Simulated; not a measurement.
**SnSeS (1T monolayer (Janus)): the gap up the ladder of methods**

Aim: the gap of SnSeS (1T monolayer (Janus)) at several levels of theory on one structure, with the time that each takes.

Method: density functionals, hybrids and G0W0, plane waves, PAW.

## (1) The structure

The cell holds 3 atoms: 1 Sn, 1 S and 1 Se. Its edges and angles: a = 3.788 Å, b = 3.788 Å, c = 29.300 Å, α = 90.0°, β = 90.0°, γ = 120.0°. Vacuum lies along c.

Coordinates:

```cif
data_structure
_symmetry_space_group_name_H-M 'P 1'
_symmetry_Int_Tables_number 1
_cell_length_a 3.7883
_cell_length_b 3.7883
_cell_length_c 29.3000
_cell_angle_alpha 90.000
_cell_angle_beta 90.000
_cell_angle_gamma 120.000
_cell_volume 364.16
loop_
_atom_site_label
_atom_site_type_symbol
_atom_site_fract_x
_atom_site_fract_y
_atom_site_fract_z
_atom_site_occupancy
Sn1 Sn 0.00000 0.00000 0.50267 1
S2 S 0.33333 0.66667 0.55238 1
Se3 Se 0.66667 0.33333 0.44762 1
```

The structure was relaxed with PBE. The runs that relaxed it are not among those shown. The Coulomb interaction is cut off across the vacuum.

The logs state that the PAW files were generated under PBE.

## (2) PBE on the 6×6×1 mesh

Levels along a band path and on the mesh show where this functional puts the band edges.

This step: DFT, PBE, plane waves, PAW; PAW set soft_1.

input.yaml

```yaml
crystal:
  lattice:
    - [3.7883324457, 0.0, 0.0]
    - [-1.8941662229, 3.280792136, 0.0]
    - [0.0, 0.0, 29.3]
  atoms:
    - { symbol: Sn, position: [0.0, 0.0, 0.5026720531] }
    - { symbol: S, position: [0.3333333333, 0.6666666667, 0.5523797942] }
    - { symbol: Se, position: [0.6666666667, 0.3333333333, 0.4476202058] }
  periodic: [true, true, false]
kpoints:
  mp_grid: { grid: [6, 6, 1] }
  band_path:
    path:
      - [0, 0, 0]
      - [0.5, 0, 0]
      - [0.3333333333333, 0.3333333333333, 0]
      - [0, 0, 0]
    npoints: 10
hamiltonian:
  xc: pbe
  pseudopotentials: { kind: paw, paw: { folder: soft_1 } }
scf:
  occupations: { method: fermi_dirac, width: 0.02 }
  n_extra_bands: 5
output:
  eigenvalues: true
  forces: true
  stress: true
  write_density: true
  write_potential: true
  elf: true
  volumetric_format: npy
```

Run with:

```bash
$ dft run input.yaml --threads 8 --pin off --max-ram 17510MiB --backend cpu --events-out ev --progress --plain --runs-dir out
```

Numbers of over 12 decimals in the logs are rounded to 6 here.

What it wrote:

```text
scf.n_extra_bands = 5 over 18 filled bands (N_el = 36.0): the run solves 23 bands
Engine: dft, aarch64-unknown-linux-gnu
Pseudopotentials: kind: paw
Pseudopotential: Sn, paw, valence charge 14, recommended cutoff 420 eV (normal), soft_1/Sn.paw
Pseudopotential: S, paw, valence charge 6, recommended cutoff 420 eV (normal), soft_1/S.paw
Pseudopotential: Se, paw, valence charge 16, recommended cutoff 420 eV (normal), soft_1/Se.paw
Functional definition: PBE
  parameter kappa = 0.804
  parameter beta = 0.066725
  exchange = pbe_x(kappa = kappa, mu = beta*pi^2/3)
  correlation = pbe_c(beta = beta)
Crystal: 3 atoms, lattice volume = 364.162 Å³
Basis set: ecut = 420 eV, 7093 PW (Γ), exchange–correlation on 54×54×400 points (8 copies of the dense FFT grid, shifted against one another)
Bands: 23, of which v1, the nominal top of the filled ones, is band 18 counted from 1 (17 counted from 0)
Symmetry: 6 space group operations
Space group: P3m1 (ITA 156), of the structure as read, at distance tolerance 7.1e-5 Å
k-points: 7 of 36 (time reversal used)
Non-local potential: Sn, projectors of the file, l = 0: 2, l = 1: 2, l = 2: 2, l = 3: 1
Non-local potential: S, projectors of the file, l = 0: 2, l = 1: 2, l = 2: 1
Non-local potential: Se, projectors of the file, l = 0: 2, l = 1: 2, l = 2: 3, l = 3: 1
PAW form: soft (Blöchl's): semilocal exchange-correlation on the pseudo side does not see the compensation charge
PAW one-centre angular grid: Sn, 590 points (default); XC on 64 Gauss nodes
PAW one-centre angular grid: S, 110 points (default); XC on 64 Gauss nodes
PAW one-centre angular grid: Se, 590 points (default); XC on 64 Gauss nodes
Initial density: superposition of atomic densities (neutral atoms: chi_scale 0, normalization atom)
Initial wavefunctions: pseudopotential atomic-orbital guess
Functional: x = pbe(κ = 0.804, μ = 0.219515), c = pbe(β = 0.066725)
SCF iter   1: F=—  HF=-12396.885774 eV  |F-HF|=—  |Δ(HF+E_count)|=         —  Δρ=1.61e-2  dr2=1.56e0  ethr=3.10e-3  ⟨swp⟩=16.3  Hψ=1443  notcnv=0
preconditioner: auto → none  [insulator: Δε(μ)=1.218 eV  Ē_g=15.707 eV  σ=0.020 eV  W_gap=1.00  n_scr=16 (ndim 8)  ℏωp=9.9 eV  f_vac=0.763  D(μ)=0.00/eV (n_scr^D=0)  ε∞_Penn≈1.4]
SCF iter   2: F=—  HF=-12396.639117 eV  |F-HF|=—  |Δ(HF+E_count)|=   2.47e-1  Δρ=9.25e-3  dr2=1.26e0  ethr=3.10e-3  ⟨swp⟩=5.1  Hψ=441  notcnv=0  defer=7
SCF iter   3: F=—  HF=-12396.716999 eV  |F-HF|=—  |Δ(HF+E_count)|=   7.79e-2  Δρ=8.13e-3  dr2=2.35e0  ethr=3.10e-3  ⟨swp⟩=4.7  Hψ=298  notcnv=0  defer=6
SCF iter   4: F=—  HF=-12396.480234 eV  |F-HF|=—  |Δ(HF+E_count)|=   2.37e-1  Δρ=3.83e-3  dr2=1.14e-1  ethr=3.10e-3  ⟨swp⟩=3.7  Hψ=245  notcnv=0  defer=6
SCF iter   5: F=—  HF=-12396.469429 eV  |F-HF|=—  |Δ(HF+E_count)|=   1.08e-2  Δρ=1.68e-3  dr2=8.49e-3  ethr=3.16e-4  ⟨swp⟩=3.9  Hψ=300  notcnv=0  defer=6
SCF iter   6: F=—  HF=-12396.469991 eV  |F-HF|=—  |Δ(HF+E_count)|=   5.63e-4  Δρ=3.51e-4  dr2=5.08e-4  ethr=2.36e-5  ⟨swp⟩=3.3  Hψ=304  notcnv=0  defer=6
SCF iter   7: F=—  HF=-12396.470041 eV  |F-HF|=—  |Δ(HF+E_count)|=   4.92e-5  Δρ=7.50e-5  dr2=2.70e-5  ethr=1.41e-6  ⟨swp⟩=3.1  Hψ=258  notcnv=0  defer=6
SCF iter   8: F=—  HF=-12396.470002 eV  |F-HF|=—  |Δ(HF+E_count)|=   3.83e-5  Δρ=2.60e-5  dr2=4.24e-6  ethr=7.50e-8  ⟨swp⟩=3.3  Hψ=347  notcnv=0  defer=6
SCF iter   9: F=—  HF=-12396.470002 eV  |F-HF|=—  |Δ(HF+E_count)|=   4.08e-7  Δρ=9.63e-6  dr2=4.50e-7  ethr=1.18e-8  ⟨swp⟩=2.9  Hψ=292  notcnv=0  defer=6
SCF iter  10: F=-12396.470002 eV  HF=-12396.470002 eV  |F-HF|=4.28e-8  |Δ(HF+E_count)|=   9.60e-8  Δρ=2.73e-6  dr2=5.19e-8  ethr=2.78e-10  ⟨swp⟩=25.4  Hψ=1755  notcnv=0
SCF 1 converged in 10 iterations: F = -12396.470002 eV  dr2 = 5.19e-8
[...]
NSCF: frozen V_eff on 31 k-points
SCF converged after 10 iterations
Free energy (F): -12396.470002 eV
Harris-Foulkes:  -12396.470002 eV  (|F-HF|=4.28e-8)
Internal energy: -12396.470002 eV  (E = F + TS)
E sigma→0 (E₀):  -12396.470002 eV
Fermi energy:    -5.768610 eV
--- Per-component energies (eV) ---
  E_band       = -979.896990
  E_kinetic    = 382.990753
  E_local      = -59618.023066  (includes V_loc(G=0)·N_el)
  E_nonlocal   = -174.887020
  E_hartree    = 29602.954227
  E_xc         = -298.188118
  E_vxc        = -251.234754  (∫ρ·V_xc dr)
  E_paw        = -7110.303987  (= ΣΔE_a)
  E_vpaw       = -524.629829  (= ΣTr[D̂ρ^β])
  E_aug_tail   = -0.000088  (compensation charges beyond the density's cutoff)
  E_ewald      = 24818.987297
  E_smearing   = -0.000000  (= −TS)
  E_closure    = 0.000000  (closes the sum)
  Σ components = -12396.470002   (vs F -12396.470002, Δ=0.00e0)
--- Forces (eV/Å), atoms counted from 1 ---
  atom   1  Sn    -0.00000000    -0.00000000     0.00096468
  atom   2  S      0.00000000     0.00000000    -0.00148118
  atom   3  Se     0.00000000    -0.00000000     0.00052967
  max |Σ_I F_I| component: 1.32e-5 eV/Å
--- 2D stress c σ (N/m, compression-positive) ---
       -0.002781       0.000000       0.000000
        0.000000      -0.002781       0.000000
        0.000000       0.000000       0.000000
  P = ½ c Tr σ = -0.0028 N/m
--- Band table (eV; the first three rows and the last of 7) ---
  k-point 0: bands = [... 14 lower, -7.1457, -7.1457, -6.2524, -6.2524, -4.5988, -2.9804, -1.4559, -1.4559, ... 1 higher]
  k-point 1: bands = [... 14 lower, -7.6411, -7.4674, -7.1672, -6.3102, -3.9810, -2.2162, -1.1833 (-1.1833°), -0.9099, ... 1 higher]
  k-point 2: bands = [... 14 lower, -8.4407, -8.3477, -6.9789, -6.5292, -4.7787, -1.9089, -0.5746 (-0.5746°), -0.3195, ... 1 higher]
  k-point 6: bands = [... 14 lower, -9.7748, -9.4854, -7.1600, -7.0216, -4.2243, -0.7617, -0.6465, 0.4700, ... 1 higher]
  ° read free of the cell's end (the report's vacuum.weakly_bound_levels)
```

It took 3 s on 8 threads of Arm Neoverse V1, shared host; peak memory 0.79 GiB; 21 s of CPU time.

Numbers from this step:

| Property | Result |
| --- | --- |
| filled bands | 18 |
| gap | 0.9725 eV |
| valence top at | Γ |
| conduction bottom at | M |
| least direct gap | 1.365 eV |
| cell height | 29.30 Å |
| thickness between outer atoms | 3.069 Å |
| ionisation potential (top face) | 6.422 eV |
| electron affinity (top face) | 5.449 eV |

Over mesh and path the gap is 0.973 eV, from k = Γ to k = (0.500, 0.000, 0.000). The least direct gap found is 1.365 eV, at k = (0.500, 0.000, 0.000).

## (3) PBE+SOC on the 9×9×1 mesh

This run has two-component orbitals with spin-orbit coupling.

This step: DFT, PBE with spin-orbit coupling, plane waves, PAW; PAW set soft_1.

Changes to input.yaml since step 2:

```diff
@@ -11,3 +11,3 @@
 kpoints:
-  mp_grid: { grid: [6, 6, 1] }
+  mp_grid: { grid: [9, 9, 1] }
   band_path:
@@ -21,6 +21,9 @@
   xc: pbe
-  pseudopotentials: { kind: paw, paw: { folder: soft_1 } }
+  pseudopotentials: { kind: paw_fr, paw: { folder: soft_1 } }
 scf:
   occupations: { method: fermi_dirac, width: 0.02 }
-  n_extra_bands: 5
+  n_extra_bands: 10
+magnetization:
+  noncollinear: true
+  spin_orbit: true
 output:
```

What it wrote:

```text
[...]
non-collinear run that drives no moment, with spin-orbit: no starting moment large enough to seed its density (crystal.atoms[].spin), no starting occupations that ask for one, no magnetisation constraint and no magnetic field, so the semilocal B_xc is pinned to zero
Crystal: 3 atoms, lattice volume = 364.162 Å³
Basis set: ecut = 420 eV, 7093 PW (Γ), exchange–correlation on 54×54×400 points (8 copies of the dense FFT grid, shifted against one another)
Bands: 46, of which v1, the nominal top of the filled ones, is band 36 counted from 1 (35 counted from 0)
Symmetry: 6 space group operations + 6 with time reversal
[...]
k-points: 12 of 81 (time reversal used)
Projection manifold: j_resolved (fully-relativistic pseudo-atomic orbitals)
[...]
--- Forces (eV/Å), atoms counted from 1 ---
  atom   1  Sn    -0.00000000    -0.00000000     0.01259525
  atom   2  S      0.00000000     0.00000000     0.00008465
  atom   3  Se    -0.00000000    -0.00000000    -0.01272396
  max |Σ_I F_I| component: 4.41e-5 eV/Å
--- 2D stress c σ (N/m, compression-positive) ---
       -0.047893       0.000000       0.000000
        0.000000      -0.047893       0.000000
        0.000000       0.000000       0.000000
  P = ½ c Tr σ = -0.0479 N/m
--- Band table (eV; the first three rows and the last of 12) ---
  k-point 0: bands = [... 32 lower, -6.3876, -6.3876, -6.1181, -6.1181, -4.5901, -4.5901, -3.0246, -3.0246, ... 6 higher]
  k-point 1: bands = [... 32 lower, -6.9501, -6.8954, -6.2600, -6.2497, -4.1391, -4.0797, -2.4691, -2.4109, ... 6 higher]
  k-point 2: bands = [... 32 lower, -7.1121, -7.0990, -6.3740, -6.3685, -4.1634, -4.1166, -2.1345, -2.0679, ... 6 higher]
  k-point 11: bands = [... 32 lower, -7.2274, -7.1203, -7.0248, -7.0053, -4.2593, -4.1864, -0.8823, -0.7642, ... 6 higher]
  ° read free of the cell's end (the report's vacuum.weakly_bound_levels)
[key lines of the parts left out:]
SCF converged after 9 iterations
Magnetization: |M| = 0.0000 μB,  M = (+0.0000, +0.0000, +0.0000) μB
Free energy (F): -12398.786932 eV
Fermi energy:    -5.685253 eV
```

Elapsed: 27 s, on 8 threads; peak memory 2.4 GiB.

Numbers from this step:

- filled bands: 36
- gap: 0.8445 eV
- valence top at: Γ
- conduction bottom at: M
- least direct gap: 1.357 eV
- cell height: 29.30 Å
- thickness between outer atoms: 3.069 Å
- ionisation potential (top face): 6.290 eV
- electron affinity (top face): 5.446 eV

Over mesh and path the gap is 0.844 eV, from k = Γ to k = (0.500, 0.000, 0.000). The least direct gap found is 1.357 eV, at k = (0.500, 0.000, 0.000). On the 9×9×1 mesh alone the same run gives 0.895 eV, so that mesh misses an edge of PBE+SOC: 0.895 − 0.844 = +0.051 eV. PBE+SOC against PBE: 0.844 − 0.973 = −0.129 eV. The runs also differ in mesh (6×6×1 and 9×9×1), so how much of this comes from spin-orbit coupling alone is not known. The program's warnings for this run: xc potential rough in thin density.

## (4) r2SCAN on the 9×9×1 mesh

r2SCAN is a meta-GGA: it depends on the kinetic-energy density as well as on the density and its gradient.

This step: DFT, r2SCAN, plane waves, PAW; PAW set soft_1.

input.yaml

```yaml
crystal:
  lattice:
    - [3.7883324457, 0.0, 0.0]
    - [-1.8941662229, 3.280792136, 0.0]
    - [0.0, 0.0, 29.3]
  atoms:
    - { symbol: Sn, position: [0.0, 0.0, 0.5026720531] }
    - { symbol: S, position: [0.3333333333, 0.6666666667, 0.5523797942] }
    - { symbol: Se, position: [0.6666666667, 0.3333333333, 0.4476202058] }
  periodic: [true, true, false]
kpoints:
  mp_grid: { grid: [9, 9, 1] }
  band_path:
    path: [[0.0, 0.0, 0.0], [0.5, 0.0, 0.0], [0.3333333333, 0.3333333333, 0.0]]
    npoints: 1
hamiltonian:
  xc: r2scan
  pseudopotentials: { kind: paw, paw: { folder: soft_1 } }
scf:
  occupations: { method: fixed }
  n_extra_bands: 5
output:
  eigenvalues: true
  forces: true
  stress: true
```

What it wrote:

```text
[...]
Crystal: 3 atoms, lattice volume = 364.162 Å³
Basis set: ecut = 500 eV, 9107 PW (Γ), exchange–correlation on 120×120×864 points (64 copies of the dense FFT grid, shifted against one another)
Bands: 23, of which v1, the nominal top of the filled ones, is band 18 counted from 1 (17 counted from 0)
Symmetry: 6 space group operations
[...]
k-point 1: bands = [... 14 lower, -7.7596, -7.5948, -7.2330, -6.5904, -4.0579, -2.1890, -1.3946 (-1.3947°), -1.0709, ... 1 higher]
  k-point 2: bands = [... 14 lower, -8.2739, -8.2611, -7.4403, -6.6993, -4.1303, -1.8419, -0.5028 (-0.5028°), -0.4849, ... 1 higher]
  k-point 11: bands = [... 14 lower, -10.1583, -9.8880, -7.4955, -7.3593, -4.2287, -0.5390, -0.4284, 0.7075, ... 1 higher]
  ° read free of the cell's end (the report's vacuum.weakly_bound_levels)
[key lines of the parts left out:]
SCF converged after 11 iterations
Free energy (F): -12423.927514 eV
Fermi energy:    -6.574986 eV
P = ½ c Tr σ = -1.2625 N/m
```

Wall time 6.2 s (8 threads); peak memory 1.5 GiB; 45 s of CPU time.

Numbers from this step:

* gap: 1.267 eV
* valence top at: Γ
* conduction bottom at: M
* least direct gap: 1.666 eV
* ionisation potential (top face): 6.730 eV
* electron affinity (top face): 5.463 eV

Over mesh and listed points the gap is 1.267 eV, from k = Γ to k = (0.500, 0.000, 0.000). The least direct gap found is 1.666 eV, at k = (0.500, 0.000, 0.000). On the 9×9×1 mesh alone the same run gives 1.329 eV, so that mesh misses an edge of r2SCAN: 1.329 − 1.267 = +0.062 eV. r2SCAN against PBE: 1.267 − 0.973 = +0.294 eV. The runs also differ in mesh (6×6×1 and 9×9×1) and plane-wave cutoff (420 eV and 500 eV), so how much of this comes from the functional alone is not known.

## (5) HSE06 on the 6×6×1 mesh

HSE06 mixes in a quarter of exact exchange at short range.

This step: DFT, HSE06, plane waves, PAW; PAW set soft_1.

Changes to input.yaml since step 4:

```diff
@@ -11,3 +11,3 @@
 kpoints:
-  mp_grid: { grid: [9, 9, 1] }
+  mp_grid: { grid: [6, 6, 1] }
   band_path:
@@ -16,3 +16,3 @@
 hamiltonian:
-  xc: r2scan
+  xc: hse06
   pseudopotentials: { kind: paw, paw: { folder: soft_1 } }
@@ -21,5 +21,8 @@
   n_extra_bands: 5
+  convergence: { dr2_threshold: 1.0e-10 }
 output:
   eigenvalues: true
-  forces: true
-  stress: true
+  write_density: true
+  write_potential: true
+  elf: true
+  volumetric_format: npy
```

What it wrote:

```text
[...]
davidson cushion auto → on  (no smearing: the cushion is to keep the highest requested band from converging to the state above it; pin scf.eigensolver.cushion to override)
Crystal: 3 atoms, lattice volume = 364.162 Å³
Basis set: ecut = 420 eV, 7093 PW (Γ)
Bands: 23, of which v1, the nominal top of the filled ones, is band 18 counted from 1 (17 counted from 0)
Symmetry: 6 space group operations
[...]
k-points: 7 of 36 (time reversal used)
[...]
k-point 0: bands = [... 14 lower, -7.8204, -7.8204, -6.8119, -6.8119, -4.3805, -2.7045, -1.0628, -1.0628, ... 1 higher]
  k-point 1: bands = [... 14 lower, -8.3580, -8.1358, -7.8649, -6.8747, -3.7325, -1.9008, -0.8131, -0.4624, ... 1 higher]
  k-point 2: bands = [... 14 lower, -9.2486, -9.1311, -7.6732, -7.1179, -4.5998, -1.5707, -0.2296, 0.1835, ... 1 higher]
  k-point 6: bands = [... 14 lower, -10.7096, -10.3717, -7.8672, -7.6779, -3.9778, -0.3620, -0.2115, 1.0420, ... 1 higher]
  the weakly bound empty levels are not read free of the cell's end (exact_exchange)
[key lines of the parts left out:]
Free energy (F): -12402.605573 eV
Fermi energy:    -6.811863 eV
```

Elapsed: 44 s, on 8 threads; peak memory 5.3 GiB; 5.3 min of CPU time.

This step gave:

```
gap                             : 1.668 eV
valence top at                  : Γ
conduction bottom at            : M
least direct gap                : 2.104 eV
ionisation potential (top face) : 6.977 eV
electron affinity (top face)    : 5.310 eV
exact-exchange fraction         : 0.25
```

Over mesh and listed points the gap is 1.668 eV, from k = Γ to k = (0.500, 0.000, 0.000). The least direct gap found is 2.104 eV, at k = (0.500, 0.000, 0.000). HSE06 against PBE: 1.668 − 0.973 = +0.695 eV, with the same mesh, files and cutoff, and both edges at the same k points. The program's warnings for this run: xc potential rough in thin density.

## (6) PBE0 on the 6×6×1 mesh

PBE0 mixes in a quarter of exact exchange at all distances.

This step: DFT, PBE0, plane waves, PAW; PAW set soft_1.

Changes to input.yaml since step 5:

```diff
@@ -16,3 +16,3 @@
 hamiltonian:
-  xc: hse06
+  xc: pbe0
   pseudopotentials: { kind: paw, paw: { folder: soft_1 } }
@@ -21,8 +21,3 @@
   n_extra_bands: 5
-  convergence: { dr2_threshold: 1.0e-10 }
 output:
   eigenvalues: true
-  write_density: true
-  write_potential: true
-  elf: true
-  volumetric_format: npy
```

What it wrote:

```text
[...]
Crystal: 3 atoms, lattice volume = 364.162 Å³
Basis set: ecut = 420 eV, 7093 PW (Γ)
Bands: 23, of which v1, the nominal top of the filled ones, is band 18 counted from 1 (17 counted from 0)
Symmetry: 6 space group operations
[...]
k-points: 7 of 36 (time reversal used)
[...]
k-point 0: bands = [... 14 lower, -8.1826, -8.1826, -7.1574, -7.1574, -4.0691, -2.3787, -0.6999, -0.6999, ... 1 higher]
  k-point 1: bands = [... 14 lower, -8.7282, -8.5103, -8.2453, -7.2226, -3.3922, -1.5608, -0.4657, -0.0901, ... 1 higher]
  k-point 2: bands = [... 14 lower, -9.6450, -9.5092, -8.0499, -7.4747, -4.2616, -1.2241, 0.1261, 0.5632, ... 1 higher]
  k-point 6: bands = [... 14 lower, -11.1251, -10.7752, -8.2473, -8.0500, -3.6162, 0.0041, 0.1577, 1.4276, ... 1 higher]
  the weakly bound empty levels are not read free of the cell's end (exact_exchange)
[key lines of the parts left out:]
Free energy (F): -12401.980119 eV
Fermi energy:    -7.157404 eV
```

The job ended after 44 s (8 threads; peak memory 5.3 GiB; 5.3 min of CPU time).

Numbers from this step:

* gap: 2.346 eV
* valence top at: Γ
* conduction bottom at: M
* least direct gap: 2.794 eV
* ionisation potential (top face): 7.326 eV
* electron affinity (top face): 4.980 eV
* exact-exchange fraction: 0.25

Over mesh and listed points the gap is 2.346 eV, from k = Γ to k = (0.500, 0.000, 0.000). The least direct gap found is 2.794 eV, at k = (0.500, 0.000, 0.000). PBE0 against HSE06: 2.346 − 1.668 = +0.678 eV, with the same mesh, files and cutoff, and both edges at the same k points.

(Continued in part 2 of 2.)

[Paths, hosts, dates, memory and timing lines, banners, echoed tables and standing remarks are left out of the program output.]

[Logs are printed without paths, hosts, clocks, repeated set-up lines and the standing remarks that a program may print on its own settings, such as how far it seeks lower states.]

[Runs of the session that timed out or met a known fault of the program may be left out.]

[Cells called generated may have been cut or substituted from an entry of the Crystallography Open Database or the Materials Project.]

[Hosts, paths, dates, database ids (printed as entryN), source tags and the programs' standing remarks are cut or masked in the printed files.]
